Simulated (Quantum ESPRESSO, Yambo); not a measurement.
Related calculations, starting from BP (honeycomb monolayer).

The cell holds 2 atoms: 1 B and 1 P. Its edges and angles: a = 3.213 Å, b = 3.213 Å, c = 14.000 Å, α = 90.0°, β = 90.0°, γ = 120.0°. Vacuum lies along c.

```xyz
2
Lattice="3.2130 0.0000 0.0000 -1.6065 2.7825 0.0000 0.0000 0.0000 14.0000" Properties=species:S:1:pos:R:3
B     0.0000    1.8550    7.0000
P     1.6065    0.9275    7.0000
```

The structure was relaxed with PBE. The runs that relaxed it are not among those shown.

Bethe-Salpeter runs on one mesh (6×6×1) under biaxial strain per length, each on levels shifted by its own G0W0 run. Program: Yambo 5.3.0.

| run | strain (%) | binding (eV) | lowest exciton (eV) |
| --- | --- | --- | --- |
| -2 % | -2 | 0.783 | 0.910 |
| -1 % | -1 | 0.825 | 0.947 |
| +0 % | 0 | 0.863 | 0.981 |
| +2 % | 2 | 0.924 | 1.041 |
| +4 % | 4 | 0.970 | 1.086 |

Question: Fit the last column against the strain by a parabola and predict the withheld run, +1 % (strain = 1). How good is the prediction?

A parabola y = a + b x + c x² by least squares on 5 rows; the slopes between neighbouring rows, +0.0372, +0.0338, +0.0299 and +0.0229 eV per %, show how far the series bends.

lowest exciton: 0.981 +0.0326 x −0.00158 x² eV, with an r.m.s. residual of 0.000 eV. It predicts 1.012 eV; the run gave 1.013 eV, a miss of +0.001 eV, 1 % of the range of the series. The prediction is good.

At zero strain the line moves by +33 meV per % and the binding by +35, so the direct gap moves by their sum, +68. One mesh does not settle the size of the binding.

Limits: not at the basis limit.

Wall times in the study that this comes from, which may hold more runs than are used here (PBE, BP, 2 atoms, cutoff 68 Ry), on shared hosts:

| program | run | k-mesh | bands | hardware | runs | wall time |
| --- | --- | --- | --- | --- | --- | --- |
| Quantum ESPRESSO's pw.x | SCF | 12×12×1 | – | 4 MPI ranks of Arm Neoverse V1 | 6 | 6.6 to 9.4 s each |
| Quantum ESPRESSO's pw.x | states at fixed density | 6×6×1 | 62 | 4 MPI ranks of Arm Neoverse V1 | 6 | 7.4 to 9.7 s each |

Each time is that of one step. Some steps read the files of earlier runs, which need not all be listed here.

[Paths, hosts, dates, memory and timing lines, banners, echoed tables and standing remarks are left out of the program output.]

[Logs are printed without paths, hosts, clocks, repeated set-up lines and the standing remarks that a program may print on its own settings, such as how far it seeks lower states.]

[Runs of the session that timed out or met a known fault of the program may be left out.]

[Hosts, paths, dates, database ids (printed as entryN), source tags and the programs' standing remarks are cut or masked in the printed files.]

[This study's Quantum ESPRESSO runs used version 7.5.]
